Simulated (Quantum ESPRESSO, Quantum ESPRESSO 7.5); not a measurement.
# 2H-MoSe2, 1 layer, rectangular cell, stepped through strain along the first axis

Aim: how the results for 2H-MoSe2, 1 layer, rectangular cell change with strain along the first axis.

Method: plane-wave DFT, PBE, GBRV ultrasoft pseudopotentials, in Quantum ESPRESSO 7.5.

**1. The structure**

The cell holds 6 atoms: 4 Se and 2 Mo. Its edges and angles: a = 3.320 Å, b = 5.750 Å, c = 18.531 Å, α = 90.0°, β = 90.0°, γ = 90.0°. It derives from MoSe2. Vacuum lies along c.

Set-up: Cell and atoms are first relaxed; each strained cell is then held, the other axis too, and the atoms relax in it. A periodic run with 15 Å of vacuum in the starting cell gives the vacuum levels, and bands follow along a path.

Members -2, -1, 0, 1 and 2 took the same steps and show in the table alone.

**2. Variable-cell relaxation of the reference**

What the set-up leaves free in this member is relaxed.

File ref.relax.in:

```
&control
  prefix = 'ref.relax'
  outdir = './out'
  pseudo_dir = './pseudo'
  nstep = 80
  forc_conv_thr = 0.0004
  calculation = 'vc-relax'
  etot_conv_thr = 1e-06
/
&system
  ibrav = 0
  nat = 6
  ntyp = 2
  ecutwfc = 50
  ecutrho = 250
  occupations = 'smearing'
  smearing = 'fd'
  degauss = 0.004
/
&electrons
  conv_thr = 1e-09
  mixing_beta = 0.4
  electron_maxstep = 120
  mixing_mode = 'plain'
/
&ions
/
&cell
  cell_dofree = '2Dxy'
  press_conv_thr = 0.3
/
ATOMIC_SPECIES
  Se  78.9710  se_pbe_v1.uspp.F.UPF
  Mo  95.9500  mo_pbe_v1.uspp.F.UPF
CELL_PARAMETERS angstrom
  3.32000000000000 0.00000000000000 0.00000000000000
  0.00000000000000 5.75040868112867 0.00000000000000
  0.00000000000000 0.00000000000000 18.53106367355032
ATOMIC_POSITIONS crystal
  Se  0.999999999900 0.333333333400 0.404725823197
  Se  0.500000000000 0.833333333400 0.404725823197
  Mo  0.000000000000 0.000000000000 0.500000000000
  Mo  0.500000000000 0.500000000000 0.500000000000
  Se  0.999999999900 0.333333333400 0.595274176803
  Se  0.500000000000 0.833333333400 0.595274176803
K_POINTS automatic
  10 6 1 0 0 0
```

Launch:

```bash
$ OMP_NUM_THREADS=1 mpirun -n 4 pw.x -nk 4 -in ref.relax.in > ref.relax.out
```

What it wrote:

```text
Program PWSCF v.7.5 starts
[citation notice left out]

     Parallel version (MPI & OpenMP), running on       4 processor cores
     Number of MPI processes:                 4
     Threads/MPI process:                     1

     MPI processes distributed on     1 nodes
[...]
Current dimensions of program PWSCF are:
     Max number of different atomic species (ntypx) = 10
     Max number of k-points (npk) =  40000
     Max angular momentum in pseudopotentials (lmaxx) =  4
     Found identity + ( -0.5000 -0.5000  0.0000) symmetry
     This is a supercell, fractional translations are disabled
     Message from routine setup:
     using ibrav=0 with symmetry is DISCOURAGED, use correct ibrav instead

     K-points division:     npool     =       4
     Subspace diagonalization in iterative solution of the eigenvalue problem:
     a serial algorithm will be used

     G-vector sticks info
     --------------------
     sticks:   dense  smooth     PW     G-vecs:    dense   smooth      PW
     Sum        1353    1089    325               159425   114057   18113

     Using Slab Decomposition

     bravais-lattice index     =            0
     lattice parameter (alat)  =       6.2739  a.u.
     unit-cell volume          =    2387.4470 (a.u.)^3
     number of atoms/cell      =            6
     number of atomic types    =            2
     number of electrons       =        52.00
     number of Kohn-Sham states=           31
     kinetic-energy cutoff     =      50.0000  Ry
     charge density cutoff     =     250.0000  Ry
     scf convergence threshold =      1.0E-09
     mixing beta               =       0.4000
     number of iterations used =            8  plain     mixing
     energy convergence thresh.=      1.0E-06
     force convergence thresh. =      4.0E-04
     press convergence thresh. =      3.0E-01
     Exchange-correlation= SLA  PW   PBE  PBE
                           (   1   4   3   4   0   0   0)
     nstep                     =           80

     celldm(1)=   6.273891  celldm(2)=   0.000000  celldm(3)=   0.000000
     celldm(4)=   0.000000  celldm(5)=   0.000000  celldm(6)=   0.000000

     crystal axes: (cart. coord. in units of alat)
               a(1) = (   1.000000   0.000000   0.000000 )
               a(2) = (   0.000000   1.732051   0.000000 )
               a(3) = (   0.000000   0.000000   5.581646 )

     reciprocal axes: (cart. coord. in units 2 pi/alat)
               b(1) = (  1.000000  0.000000  0.000000 )
               b(2) = (  0.000000  0.577350  0.000000 )
               b(3) = (  0.000000  0.000000  0.179159 )

     PseudoPot. # 1 for Se read from file:
     ./pseudo/se_pbe_v1.uspp.F.UPF
     Pseudo is Ultrasoft + core correction, Zval =  6.0
     Generated by new atomic code, or converted to UPF format
     Using radial grid of  877 points,  6 beta functions with:
                l(1) =   0
                l(2) =   0
                l(3) =   1
                l(4) =   1
                l(5) =   2
                l(6) =   2
     Q(r) pseudized with  8 coefficients,  rinner =    1.300   1.300   1.300
                                                       1.300   1.300

     PseudoPot. # 2 for Mo read from file:
     ./pseudo/mo_pbe_v1.uspp.F.UPF
     Pseudo is Ultrasoft + core correction, Zval = 14.0
     Generated by new atomic code, or converted to UPF format
     Using radial grid of  889 points,  6 beta functions with:
                l(1) =   0
                l(2) =   0
                l(3) =   1
                l(4) =   1
                l(5) =   2
                l(6) =   2
     Q(r) pseudized with  6 coefficients,  rinner =    1.000   1.000   1.000
                                                       1.000   1.000

     atomic species   valence    mass     pseudopotential
     Se                6.00    78.97100     Se( 1.00)
     Mo               14.00    95.95000     Mo( 1.00)

      4 Sym. Ops. (no inversion) found

   Cartesian axes

     site n.     atom                  positions (alat units)
         1        Se     tau(   1) = (   1.0000000   0.5773503   2.2590361  )
         2        Se     tau(   2) = (   0.5000000   1.4433757   2.2590361  )
         3        Mo     tau(   3) = (   0.0000000   0.0000000   2.7908228  )
         4        Mo     tau(   4) = (   0.5000000   0.8660254   2.7908228  )
         5        Se     tau(   5) = (   1.0000000   0.5773503   3.3226095  )
         6        Se     tau(   6) = (   0.5000000   1.4433757   3.3226095  )

     number of k points=    24  Fermi-Dirac smearing, width (Ry)=  0.0040
                       cart. coord. in units 2pi/alat
        k(    1) = (   0.0000000   0.0000000   0.0000000), wk =   0.0333333
        k(    2) = (   0.0000000   0.0962250   0.0000000), wk =   0.0666667
        k(    3) = (   0.0000000   0.1924501   0.0000000), wk =   0.0666667
        k(    4) = (   0.0000000  -0.2886751   0.0000000), wk =   0.0333333
        k(    5) = (   0.1000000   0.0000000   0.0000000), wk =   0.0666667
        k(    6) = (   0.1000000   0.0962250   0.0000000), wk =   0.1333333
        k(    7) = (   0.1000000   0.1924501   0.0000000), wk =   0.1333333
        k(    8) = (   0.1000000  -0.2886751   0.0000000), wk =   0.0666667
        k(    9) = (   0.2000000   0.0000000   0.0000000), wk =   0.0666667
        k(   10) = (   0.2000000   0.0962250   0.0000000), wk =   0.1333333
[...]
k(   24) = (  -0.5000000  -0.2886751   0.0000000), wk =   0.0333333

     Dense  grid:   159425 G-vectors     FFT dimensions: (  32,  60, 180)

     Smooth grid:   114057 G-vectors     FFT dimensions: (  30,  50, 160)

     Estimated max dynamical RAM per process >     293.46 MB

     Estimated total dynamical RAM >       1.03 GB

     Initial potential from superposition of free atoms

     starting charge      51.9976, renormalised to      52.0000

     negative rho (up, down):  4.310E-03 0.000E+00
     Starting wfcs are   42 randomized atomic wfcs

     total cpu time spent up to now is        3.4 secs

     per-process dynamical memory:   149.2 Mb

     Self-consistent Calculation

     iteration #  1     ecut=    50.00 Ry     beta= 0.40
     Davidson diagonalization with overlap
     ethr =  1.00E-02,  avg # of iterations =  2.0

     Threshold (ethr) on eigenvalues was too large:
     Diagonalizing with lowered threshold

     Davidson diagonalization with overlap
     ethr =  7.48E-04,  avg # of iterations =  1.2

     negative rho (up, down):  4.471E-03 0.000E+00

     total cpu time spent up to now is       13.1 secs

     total energy              =    -453.21150789 Ry
[...]
enthalpy           old  =    -453.3705411728 Ry
     enthalpy           new  =    -453.3811406149 Ry

     CASE: enthalpy          _new < enthalpy          _old

     new trust radius        =       0.0584357671 bohr
     new conv_thr            =       0.0000000009 Ry

     new unit-cell volume =   2365.03533 a.u.^3 (   350.46208 Ang^3 )
     density =      2.40595 g/cm^3

CELL_PARAMETERS (angstrom)
   3.304381111   0.000000000   0.000000000
   0.000000000   5.723353271   0.000000000
   0.000000000   0.000000000  18.531063674

ATOMIC_POSITIONS (crystal)
Se               0.9999999999        0.3333333899        0.4079115304
Se               0.5000000000        0.8333332025        0.4079115214
Mo               0.0000000000        0.0000000406        0.5000000000
Mo               0.5000000000        0.5000001081        0.5000000000
Se               0.9999999999        0.3333333899        0.5920884696
Se               0.5000000000        0.8333332025        0.5920884786

[...]
NEW-OLD atomic charge density approx. for the potential
     New effective cutoffs (rho, wfc):  252.25   50.47

     negative rho (up, down):  4.392E-03 0.000E+00

     total cpu time spent up to now is      177.6 secs

     per-process dynamical memory:   195.1 Mb

     Self-consistent Calculation

     iteration #  1     ecut=    50.00 Ry     beta= 0.40
     Davidson diagonalization with overlap
     ethr =  1.00E-06,  avg # of iterations =  8.3

     negative rho (up, down):  4.375E-03 0.000E+00

     total cpu time spent up to now is      189.1 secs

     total energy              =    -453.38781165 Ry
     estimated scf accuracy    <       0.00121887 Ry

[...]
iteration #  9     ecut=    50.00 Ry     beta= 0.40
[...]
negative rho (up, down):  4.348E-03 0.000E+00

[...]
End of self-consistent calculation

[...]
the Fermi energy is     0.8184 ev

!    total energy              =    -453.38829089 Ry
     estimated scf accuracy    <          8.6E-10 Ry
     smearing contrib. (-TS)   =      -0.00000002 Ry
     internal energy E=F+TS    =    -453.38829086 Ry

     The total energy is F=E-TS. E is the sum of the following terms:
     one-electron contribution =   -1782.87899849 Ry
     hartree contribution      =     894.58836607 Ry
     xc contribution           =    -157.52055273 Ry
     ewald contribution        =     592.42289428 Ry

     convergence has been achieved in   9 iterations

     negative rho (up, down):  4.348E-03 0.000E+00

     Forces acting on atoms (cartesian axes, Ry/au):

     atom    1 type  1   force =     0.00000000    0.00000243    0.01955917
     atom    2 type  1   force =     0.00000000    0.00000224    0.01955863
     atom    3 type  2   force =     0.00000000   -0.00000166    0.00000000
     atom    4 type  2   force =     0.00000000   -0.00000769    0.00000000
     atom    5 type  1   force =     0.00000000    0.00000243   -0.01955917
     atom    6 type  1   force =     0.00000000    0.00000224   -0.01955863

     Total force =     0.039118     Total SCF correction =     0.000071

     Computing stress (Cartesian axis) and pressure

     negative rho (up, down):  4.348E-03 0.000E+00
          total   stress  (Ry/bohr**3)                   (kbar)     P=       -6.72
  -0.00001497   0.00000000   0.00000000           -2.20        0.00        0.00
   0.00000000  -0.00001497   0.00000000            0.00       -2.20        0.00
   0.00000000   0.00000000  -0.00010702            0.00        0.00      -15.74

     Energy error            =      7.2E-03 Ry
     Gradient error          =      2.0E-02 Ry/Bohr
     Cell gradient error     =      2.2E+00 kbar

     number of scf cycles    =   3
     number of bfgs steps    =   2

     enthalpy           old  =    -453.3811406149 Ry
     enthalpy           new  =    -453.3882908865 Ry

     CASE: enthalpy          _new < enthalpy          _old

     new trust radius        =       0.0602026495 bohr
     new conv_thr            =       0.0000000005 Ry

     new unit-cell volume =   2357.56819 a.u.^3 (   349.35556 Ang^3 )
     density =      2.41357 g/cm^3

CELL_PARAMETERS (angstrom)
   3.299160849   0.000000000   0.000000000
   0.000000000   5.714310360   0.000000000
   0.000000000   0.000000000  18.531063674

ATOMIC_POSITIONS (crystal)
Se               0.9999999999        0.3333338807        0.4096306908
Se               0.5000000000        0.8333336236        0.4096306516
Mo               0.0000000000       -0.0000003690        0.5000000000
Mo               0.5000000000        0.4999986938        0.5000000000
Se               0.9999999999        0.3333338807        0.5903693092
Se               0.5000000000        0.8333336236        0.5903693484

[...]
NEW-OLD atomic charge density approx. for the potential
     New effective cutoffs (rho, wfc):  253.02   50.63

     negative rho (up, down):  4.360E-03 0.000E+00

     total cpu time spent up to now is      240.5 secs

     per-process dynamical memory:   195.1 Mb

[...]
!    total energy              =    -453.39055041 Ry
[...]
Total force =     0.001325     Total SCF correction =     0.000009
[...]
number of bfgs steps    =   3
[...]
new trust radius        =       0.0073932611 bohr
[...]
!    total energy              =    -453.39064664 Ry
[...]
Total force =     0.001617     Total SCF correction =     0.000003
[...]
number of bfgs steps    =   4
[...]
new trust radius        =       0.0081325872 bohr
[...]
!    total energy              =    -453.39073174 Ry
[...]
Total force =     0.002575     Total SCF correction =     0.000007
[...]
number of bfgs steps    =   5
[...]
new trust radius        =       0.0121988805 bohr
[...]
!    total energy              =    -453.39083607 Ry
[...]
Total force =     0.002699     Total SCF correction =     0.000007
[...]
number of bfgs steps    =   6
[...]
new trust radius        =       0.0182983195 bohr
[...]
Self-consistent Calculation

     iteration #  1     ecut=    50.00 Ry     beta= 0.40
     Davidson diagonalization with overlap
     ethr =  1.00E-06,  avg # of iterations =  3.1

     Threshold (ethr) on eigenvalues was too large:
     Diagonalizing with lowered threshold

     Davidson diagonalization with overlap
     ethr =  3.89E-08,  avg # of iterations =  3.8

     negative rho (up, down):  4.501E-03 0.000E+00

     total cpu time spent up to now is      507.2 secs

     total energy              =    -453.39092437 Ry
     estimated scf accuracy    <       0.00001327 Ry

[...]
iteration # 10     ecut=    50.00 Ry     beta= 0.40
[...]
negative rho (up, down):  4.500E-03 0.000E+00

[...]
End of self-consistent calculation

          k = 0.0000 0.0000 0.0000 ( 14245 PWs)   bands (ev):

   -60.8381 -60.8164 -35.0533 -34.9770 -34.9261 -34.8678 -34.8115 -34.8115
   -14.1515 -13.1596 -12.4145 -12.2293  -5.5890  -5.3549  -4.6967  -3.7744
    -2.7173  -2.0943  -2.0943  -1.8648  -1.8194  -1.1206  -1.1205  -0.6768
    -0.6413  -0.2488   1.9018   2.3164   2.8604   2.8605   3.0928

          k = 0.0000 0.0964 0.0000 ( 14207 PWs)   bands (ev):

   -60.8366 -60.8179 -35.0374 -34.9736 -34.9295 -34.8640 -34.8280 -34.8152
   -14.0588 -13.1085 -12.5678 -12.3070  -5.3686  -5.2398  -4.4994  -3.7665
    -2.6378  -2.3385  -2.1110  -2.0008  -1.8123  -1.2745  -0.9765  -0.8204
    -0.7312  -0.2779   1.9126   2.1819   2.5900   2.6756   2.9505

          k = 0.0000 0.1928 0.0000 ( 14204 PWs)   bands (ev):

   -60.8327 -60.8218 -34.9938 -34.9
[key lines of the parts left out:]
total energy              =    -453.39093030 Ry
the Fermi energy is     0.7871 ev
convergence has been achieved in   8 iterations
```

Run time: 14 min. Hardware: 4 MPI ranks of Arm Neoverse V1, shared host; peak memory 1.3 GiB; 55 min of CPU time.

The steps of the relaxation:

```
step  energy less that of the first step (eV)  largest force (eV/Å)  volume (Å³)
   1                                   0.0000                1.3659       353.78
   2                                  -0.1442                0.9730       352.07
   3                                  -0.2415                0.5029       350.46
   4                                  -0.2722                0.0171       349.36
   5                                  -0.2735                0.0208       349.89
   6                                  -0.2747                0.0331       350.47
   7                                  -0.2761                0.0347       351.35
   8                                  -0.2774                0.0224       352.67
   9                                  -0.2776                0.0060       353.42
  10                                  -0.2776                0.0020       353.42
  11                                  -0.2776                0.0020       353.42
```

```
cell as run  before  after  change
      a (Å)   3.320  3.318  -0.1 %
      b (Å)   5.750  5.747  -0.1 %
```

The atoms that moved most (Å, along periodic axes as changes of fractional coordinates times the final cell, across vacuum about the mean position):

```
atom     dx     dy      dz  length
 Se6  0.000  0.000  -0.096   0.096
 Se2  0.000  0.000   0.096   0.096
 Se5  0.000  0.000  -0.096   0.096
 Se1  0.000  0.000   0.096   0.096
```

Final coordinates:

```xyz
6
Lattice="3.3183 0.0000 0.0000 0.0000 5.7475 0.0000 0.0000 0.0000 18.5311" Properties=species:S:1:pos:R:3
Se    3.3183    1.9158    7.5964
Se    1.6592    4.7896    7.5964
Mo    0.0000    0.0000    9.2655
Mo    1.6592    2.8737    9.2655
Se    3.3183    1.9158   10.9346
Se    1.6592    4.7896   10.9346
```

 The last row is no step: it is a fresh SCF in the final cell with a new plane-wave basis, +0 meV from the row before.

This step gave:

* free energy: -6168.6980 eV
* Fermi energy: 0.7335 eV

(Part 1 of 7 ends here.)

[Logs are printed without paths, hosts, clocks, repeated set-up lines and the standing remarks that a program may print on its own settings, such as how far it seeks lower states.]

[Hosts, paths, dates, database ids (printed as entryN), source tags and the programs' standing remarks are cut or masked in the printed files.]

[Maps of the electrostatic potential energy from the unnamed code leave out the sawtooth potential of an applied field or a dipole correction, so their vacuum need not be flat; planar profiles and work functions include it.]
